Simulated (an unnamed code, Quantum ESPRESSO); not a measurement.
# NiTe2 (Melonite): zone-centre phonons, part 2 of 3

Wanted: the vibrations of NiTe2 (Melonite) at Γ, by two programs.

Quantum ESPRESSO 7.5; DFT LDA, scalar-relativistic, plane waves, GBRV ultrasoft pseudopotentials.

So far. Step 2 (A probe with smearing): No gap opens on this mesh, so smearing is kept; the start stands at -4.6 GPa. Step 4 (Self-consistent run for the response): The cell stands at -0.0037 GPa, close enough for phonons. The relaxed cell has a = 3.819, c = 5.089 Å (conventional setting).

The database entry behind the starting cell differs from later determinations by our own check (c about 0.7 % long), so it need not match the best structure at ambient conditions.

### 5. Linear response at Γ

At q = 0 one unit cell holds all displacements; symmetry groups them into irreducible representations that are solved one by one. With smeared occupations no response to a homogeneous field can be asked.

The input, ph.in:

```
phonons
&inputph
   prefix = 'x'
   outdir = './tmp'
   fildyn = 'g.dyn'
   tr2_ph = 1.0d-18
   alpha_mix(1) = 0.4
   nmix_ph = 8
/
0.000000000000 0.000000000000 0.000000000000
```

On the command line:

```sh
$ OMP_NUM_THREADS=1 mpirun -n 4 ph.x -nk 4 -in ph.in > ph.out
```

Log:

```text
[banners, grids, parts of the stress and lines that vanish by symmetry left out]
[banner, memory and clock lines left out]
Program PHONON v.7.5

     ./tmp/x.save/

     IMPORTANT: XC functional enforced from input :
     Exchange-correlation= PZ
                           (   1   1   0   0   0   0   0)
     Any further DFT definition will be discarded
     Please, verify this is what you really want

     G-vector sticks info

     Check: negative core charge=   -0.000002
     Reading collected, re-writing distributed wavefunctions in ./tmp/

     Number and degeneracy of irreps per q-point
       N         xq(1)         xq(2)         xq(3)   N irreps
       1   0.000000000   0.000000000   0.000000000       6
        1   2   1   1   2   2

     Calculation of q =    0.0000000   0.0000000   0.0000000

     phonons

     bravais-lattice index     =            4
     lattice parameter (alat)  =       7.2173  a.u.
     unit-cell volume          =     433.8211 (a.u.)^3
     number of atoms/cell      =            3
     number of atomic types    =            2
     kinetic-energy cut-off    =      45.0000  Ry
     charge density cut-off    =     270.0000  Ry
     convergence threshold     =      1.0E-18
     beta                      =       0.4000
     number of iterations used =            8
     Exchange-correlation= PZ
                           (   1   1   0   0   0   0   0)

     celldm(1)=    7.21733  celldm(2)=    0.00000  celldm(3)=    1.33245
     celldm(4)=    0.00000  celldm(5)=    0.00000  celldm(6)=    0.00000

     crystal axes: (cart. coord. in units of alat)
               a(1) = (  1.0000  0.0000  0.0000 )
               a(2) = ( -0.5000  0.8660  0.0000 )
               a(3) = (  0.0000  0.0000  1.3324 )

     reciprocal axes: (cart. coord. in units 2 pi/alat)
               b(1) = (  1.0000  0.5774 -0.0000 )
               b(2) = (  0.0000  1.1547  0.0000 )
               b(3) = (  0.0000 -0.0000  0.7505 )

     Atoms inside the unit cell:

     Cartesian axes

     site n.  atom      mass           positions (alat units)
        1  Ni     58.6934   tau(    1) = (    0.00000    0.00000    0.00000  )
        2  Te    127.6000   tau(    2) = (   -0.00000    0.57735    0.33904  )
        3  Te    127.6000   tau(    3) = (    0.50000    0.28868    0.99341  )

     Computing dynamical matrix for
                    q = (   0.0000000   0.0000000   0.0000000 )

     13 Sym.Ops. (with q -> -q+G )

     G cutoff =  356.2518  (  32433 G-vectors)     FFT grid: ( 40, 40, 54)
     G cutoff =  237.5012  (  17741 G-vectors)  smooth grid: ( 32, 32, 45)

     number of k points=   131  Marzari-Vanderbilt smearing, width (Ry)=  0.0200

     PseudoPot. # 1 for Ni read from file:
     ./pseudo/Ni.upf
     Pseudo is Ultrasoft + core correction, Zval = 18.0
     Using radial grid of  865 points,  6 beta functions with:
                l(1) =   0
                l(2) =   0
                l(3) =   1
                l(4) =   1
                l(5) =   2
                l(6) =   2
     Q(r) pseudized with 10 coefficients,  rinner =    0.980   0.980   0.980
                                                       0.980   0.980

     PseudoPot. # 2 for Te read from file:
     ./pseudo/Te.upf
     Pseudo is Ultrasoft + core correction, Zval =  6.0
     Using radial grid of  891 points,  5 beta functions with:
                l(1) =   0
                l(2) =   0
                l(3) =   1
                l(4) =   1
                l(5) =   2
     Q(r) pseudized with  6 coefficients,  rinner =    1.800   1.800   1.800
                                                       1.800   1.800

     Mode symmetry, D_3d (-3m)  point group:

     Atomic displacements:
     There are    6 irreducible representations

     Representation     1      1 modes -  To be done

     Representation     2      2 modes -  To be done

     Representation     3      1 modes -  To be done

     Representation     4      1 modes -  To be done

     Representation     5      2 modes -  To be done

     Representation     6      2 modes -  To be done

     Alpha used in Ewald sum =   2.6000

     Representation #   1 mode #   1

     Self-consistent Calculation

     Pert. #  1: Fermi energy shift (Ry) =    -1.6942E-01    -2.4234E-27

      iter #   1   av.it.:   8.8
      thresh= 1.000E-02 alpha_mix =  0.400 |ddv_scf|^2 =  1.347E-05

     Pert. #  1: Fermi energy shift (Ry) =     7.6215E-01     6.2039E-25

      iter #   2   av.it.:  17.8
      thresh= 3.670E-04 alpha_mix =  0.400 |ddv_scf|^2 =  6.491E-05

     Pert. #  1: Fermi energy shift (Ry) =    -2.9451E-01    -3.1019E-25

      iter #   3   av.it.:  16.7
      thresh= 8.057E-04 alpha_mix =  0.400 |ddv_scf|^2 =  1.111E-05

     Pert. #  1: Fermi energy shift (Ry) =     3.0225E-02    -3.2312E-27

      iter #   4   av.it.:  16.2
      thresh= 3.333E-04 alpha_mix =  0.400 |ddv_scf|^2 =  9.916E-09

     Pert. #  1: Fermi energy shift (Ry) =     2.5842E-02    -1.6156E-27

      iter #   5   av.it.:  17.0
      thresh= 9.958E-06 alpha_mix =  0.400 |ddv_scf|^2 =  3.331E-10

     Pert. #  1: Fermi energy shift (Ry) =     2.5539E-02     6.0585E-28

      iter #   6   av.it.:  17.2
      thresh= 1.825E-06 alpha_mix =  0.400 |ddv_scf|^2 =  1.106E-11

     Pert. #  1: Fermi energy shift (Ry) =     2.4971E-02     4.0390E-28

      iter #   7   av.it.:  17.9
      thresh= 3.326E-07 alpha_mix =  0.400 |ddv_scf|^2 =  2.891E-12

     Pert. #  1: Fermi energy shift (Ry) =     2.4775E-02     3.0292E-28

      iter #   8   av.it.:  16.5
      thresh= 1.700E-07 alpha_mix =  0.400 |ddv_scf|^2 =  1.570E-14

     Pert. #  1: Fermi energy shift (Ry) =     2.4774E-02     4.0390E-28

      iter #   9   av.it.:  17.3
      thresh= 1.253E-08 alpha_mix =  0.400 |ddv_scf|^2 =  1.921E-14

     Pert. #  1: Fermi energy shift (Ry) =     2.4791E-02     4.0390E-28

      iter #  10   av.it.:  16.3
      thresh= 1.386E-08 alpha_mix =  0.400 |ddv_scf|^2 =  1.119E-16

     Pert. #  1: Fermi energy shift (Ry) =     2.4790E-02     4.0390E-28

      iter #  11   av.it.:  16.5
      thresh= 1.058E-09 alpha_mix =  0.400 |ddv_scf|^2 =  5.467E-18

     Pert. #  1: Fermi energy shift (Ry) =     2.4790E-02     4.0390E-28

      iter #  12   av.it.:  16.7
      thresh= 2.338E-10 alpha_mix =  0.400 |ddv_scf|^2 =  3.953E-20

     End of self-consistent calculation

     Convergence has been achieved

     Representation #   2 modes #   2   3

     Self-consistent Calculation
      iter #   1   av.it.:   7.4
      thresh= 1.000E-02 alpha_mix =  0.400 |ddv_scf|^2 =  3.211E-08
      iter #   2   av.it.:  18.0
      thresh= 1.792E-05 alpha_mix =  0.400 |ddv_scf|^2 =  6.622E-09
[...]
End of self-consistent calculation

     Convergence has been achieved

     Representation #   3 mode #   4

     Self-consistent Calculation
[...]
End of self-consistent calculation

     Convergence has been achieved

     Representation #   4 mode #   5

     Self-consistent Calculation
[...]
End of self-consistent calculation

     Convergence has been achieved

     Representation #   5 modes #   6   7

     Self-consistent Calculation
[...]
End of self-consistent calculation

     Convergence has been achieved

     Representation #   6 modes #   8   9

     Self-consistent Calculation
[...]
iter #   4   av.it.:  19.5
      thresh= 1.819E-05 alpha_mix =  0.400 |ddv_scf|^2 =  2.817E-10
      iter #   5   av.it.:  19.1
      thresh= 1.679E-06 alpha_mix =  0.400 |ddv_scf|^2 =  8.108E-12
      iter #   6   av.it.:  19.6
      thresh= 2.847E-07 alpha_mix =  0.400 |ddv_scf|^2 =  7.429E-13
      iter #   7   av.it.:  20.0
      thresh= 8.619E-08 alpha_mix =  0.400 |ddv_scf|^2 =  1.374E-14
      iter #   8   av.it.:  19.9
      thresh= 1.172E-08 alpha_mix =  0.400 |ddv_scf|^2 =  1.409E-16
      iter #   9   av.it.:  19.0
      thresh= 1.187E-09 alpha_mix =  0.400 |ddv_scf|^2 =  3.164E-17
      iter #  10   av.it.:  19.1
      thresh= 5.625E-10 alpha_mix =  0.400 |ddv_scf|^2 =  1.254E-19

     End of self-consistent calculation

     Convergence has been achieved

     Number of q in the star =    1
     List of q in the star:
          1   0.000000000   0.000000000   0.000000000

     Diagonalizing the dynamical matrix

     q = (    0.000000000   0.000000000   0.000000000 )

 **************************************************************************
     freq (    1) =      -0.199107 [THz] =      -6.641484 [cm-1]
     freq (    2) =      -0.175172 [THz] =      -5.843100 [cm-1]
     freq (    3) =      -0.175172 [THz] =      -5.843100 [cm-1]
     freq (    4) =       2.738263 [THz] =      91.338605 [cm-1]
     freq (    5) =       2.738263 [THz] =      91.338605 [cm-1]
     freq (    6) =       4.531021 [THz] =     151.138582 [cm-1]
     freq (    7) =       6.466427 [THz] =     215.696798 [cm-1]
     freq (    8) =       6.994904 [THz] =     233.324888 [cm-1]
     freq (    9) =       6.994904 [THz] =     233.324888 [cm-1]
 **************************************************************************

     Mode symmetry, D_3d (-3m)  point group:

     freq (   1-   1) =         -6.6  [cm-1]   --> A_2u L_2'       I
     freq (   2-   3) =         -5.8  [cm-1]   --> E_u  L_3'       I
     freq (   4-   5) =         91.3  [cm-1]   --> E_g  L_3        R
     freq (   6-   6) =        151.1  [cm-1]   --> A_1g L_1        R
     freq (   7-   7) =        215.7  [cm-1]   --> A_2u L_2'       I
     freq (   8-   9) =        233.3  [cm-1]   --> E_u  L_3'       I
```

Numbers from this step:

```
largest acoustic frequency at the zone centre before the sum rule : -6.64 cm⁻¹
highest optical zone-centre mode (no LO-TO term)                  : 233.3 cm⁻¹
lowest optical zone-centre mode                                   : 91.34 cm⁻¹
```

The acoustic modes at Γ come out as far as 6.6 cm⁻¹ from zero, where they should vanish, a small numerical error.

### 6. Zone-centre analysis

A rigid shift of the crystal must cost nothing, but grids and finite bases break this; the acoustic sum rule is imposed before the matrix is diagonalised again.

The input, dynmat.in:

```
&input
   fildyn = 'g.dyn'
   asr = 'crystal'
   fileig = 'dynmat.eig'
/
```

On the command line:

```sh
$ dynmat.x -in dynmat.in > dynmat.out
```

Log:

```text
[banner, memory and clock lines left out]
Program DYNMAT v.7.5

     Reading Dynamical Matrix from file g.dyn
     ...Force constants read
     ...epsilon and Z* not read (not found on file)
     Acoustic Sum Rule: || Z*(ASR) - Z*(orig)|| =    0.000000E+00
     Acoustic Sum Rule: ||dyn(ASR) - dyn(orig)||=    5.831989E-04
     A direction for q was not specified:TO-LO splitting will be absent

     Polarizability (A^3 units)
     multiply by 1.000000 for Clausius-Mossotti correction
         0.000000    0.000000    0.000000
         0.000000    0.000000    0.000000
         0.000000    0.000000    0.000000

     IR activities are in (D/A)^2/amu units

# mode   [cm-1]    [THz]      IR
    1     -0.00   -0.0000    0.0000
    2      0.00    0.0000    0.0000
    3      0.00    0.0000    0.0000
    4     91.34    2.7383    0.0000
    5     91.34    2.7383    0.0000
    6    151.14    4.5310    0.0000
    7    215.75    6.4682    0.0000
    8    233.35    6.9957    0.0000
    9    233.35    6.9957    0.0000

[end of the log left out, with the tail of the file of modes that dynmat.x writes under the same name]
```

Unit eigenvectors of the mass-weighted matrix after the sum rule; no LO-TO term. The modes at Γ (shares of kinetic energy by element, %):

| mode | frequency (cm⁻¹) | symmetry | Ni % | Te % |
| --- | --- | --- | --- | --- |
| 1 | 0.0 | acoustic | 19 | 81 |
| 2 | 0.0 | acoustic | 19 | 81 |
| 3 | 0.0 | acoustic | 19 | 81 |
| 4 | 91.3 | Eg | 0 | 100 |
| 5 | 91.3 | Eg | 0 | 100 |
| 6 | 151.1 | A1g | 0 | 100 |
| 7 | 215.8 | A2u | 81 | 19 |
| 8 | 233.4 | Eu | 81 | 19 |
| 9 | 233.4 | Eu | 81 | 19 |

Displacements in mode 4 (91.3 cm⁻¹), the largest set to 1:
```
Ni1  0.00  0.00  0.00
Te2  0.12  1.00  0.00
Te3 -0.12 -1.00  0.00
```

Displacements in mode 8 (233.4 cm⁻¹), the largest set to 1:
```
Ni1  0.42  1.00  0.00
Te2 -0.10 -0.23  0.00
Te3 -0.10 -0.23  0.00
```

The rule moves no optical mode by more than 0.1 cm⁻¹.

### 7. Sum rules set otherwise: a sum rule for molecules or wires on a crystal

This rule also removes rotations, which suits wires and not a crystal; it is tried to see the harm.

The input, dynmat.in:

```
&input
   fildyn = 'g.dyn'
   asr = 'one-dim'
   fileig = 'dynmat.eig'
/
```

On the command line:

```sh
$ dynmat.x -in dynmat.in > dynmat.out
```

Log:

```text
[banner, memory and clock lines left out]
Program DYNMAT v.7.5

     Reading Dynamical Matrix from file g.dyn
     ...Force constants read
     ...epsilon and Z* not read (not found on file)
asr rotation axis in 1D system=    3
     Acoustic Sum Rule: || Z*(ASR) - Z*(orig)|| =    0.000000E+00
     Acoustic Sum Rule: ||dyn(ASR) - dyn(orig)||=    2.413584E-01
     A direction for q was not specified:TO-LO splitting will be absent

     Polarizability (A^3 units)
     multiply by 1.000000 for Clausius-Mossotti correction
         0.000000    0.000000    0.000000
         0.000000    0.000000    0.000000
         0.000000    0.000000    0.000000

     IR activities are in (D/A)^2/amu units

# mode   [cm-1]    [THz]      IR
    1     -0.00   -0.0000    0.0000
    2      0.00    0.0000    0.0000
    3      0.00    0.0000    0.0000
    4      0.00    0.0000    0.0000
    5     91.34    2.7383    0.0000
    6    151.14    4.5310    0.0000
    7    164.48    4.9310    0.0000
    8    215.75    6.4682    0.0000
    9    233.35    6.9957    0.0000

[end of the log left out, with the tail of the file of modes that dynmat.x writes under the same name]
```

The run ended normally, but on settings that are not sound.

The fault: a sum rule for molecules or wires on a crystal; 1 optical mode is projected out to zero frequency, as if it were a rotation.

For a crystal the rule has to be 'simple' or 'crystal'.

Zone-centre frequencies as printed; negative means imaginary. Modes:

```
mode  frequency (cm⁻¹)
   1                 0
   2                 0
   3                 0
   4                 0
   5             91.34
   6             151.1
   7             164.5
   8             215.8
   9             233.3
```

### 8. Sum rules set otherwise (asr simple)

The rule can be imposed in more than one way; the choices should agree where the raw error is small.

The input, dynmat.in:

```
&input
   fildyn = 'g.dyn'
   asr = 'simple'
   fileig = 'dynmat.eig'
/
```

On the command line:

```sh
$ dynmat.x -in dynmat.in > dynmat.out
```

Log:

```text
[banner, memory and clock lines left out]
Program DYNMAT v.7.5

     Reading Dynamical Matrix from file g.dyn
     ...Force constants read
     ...epsilon and Z* not read (not found on file)
     A direction for q was not specified:TO-LO splitting will be absent

     Polarizability (A^3 units)
     multiply by 1.000000 for Clausius-Mossotti correction
         0.000000    0.000000    0.000000
         0.000000    0.000000    0.000000
         0.000000    0.000000    0.000000

     IR activities are in (D/A)^2/amu units

# mode   [cm-1]    [THz]      IR
    1     -0.00   -0.0000    0.0000
    2      0.00    0.0000    0.0000
    3      0.00    0.0000    0.0000
    4     91.46    2.7420    0.0000
    5     91.46    2.7420    0.0000
    6    151.22    4.5334    0.0000
    7    215.95    6.4741    0.0000
    8    233.48    6.9995    0.0000
    9    233.48    6.9995    0.0000

[cm-1]
[end of the log left out, with the tail of the file of modes that dynmat.x writes under the same name]
```

This step gave:

| Item | Value |
| --- | --- |
| highest optical zone-centre mode (no LO-TO term) | 233.5 cm⁻¹ |
| lowest optical zone-centre mode | 91.46 cm⁻¹ |

Zone-centre frequencies as printed; negative means imaginary. Modes:

```csv
mode,frequency (cm⁻¹)
1,0
2,0
3,0
4,91.46
5,91.46
6,151.2
7,215.9
8,233.5
9,233.5
```

Against the first rule no mode moves by more than 0.3 cm⁻¹.

(Part 2 of 3 ends here.)

[Host names and launcher messages were left out of these logs when they were recorded.]

[Logs are printed without paths, hosts, clocks, repeated set-up lines and the standing remarks that a program may print on its own settings, such as how far it seeks lower states.]

[Hosts, paths, dates, database ids (printed as entryN), source tags and the programs' standing remarks are cut or masked in the printed files.]
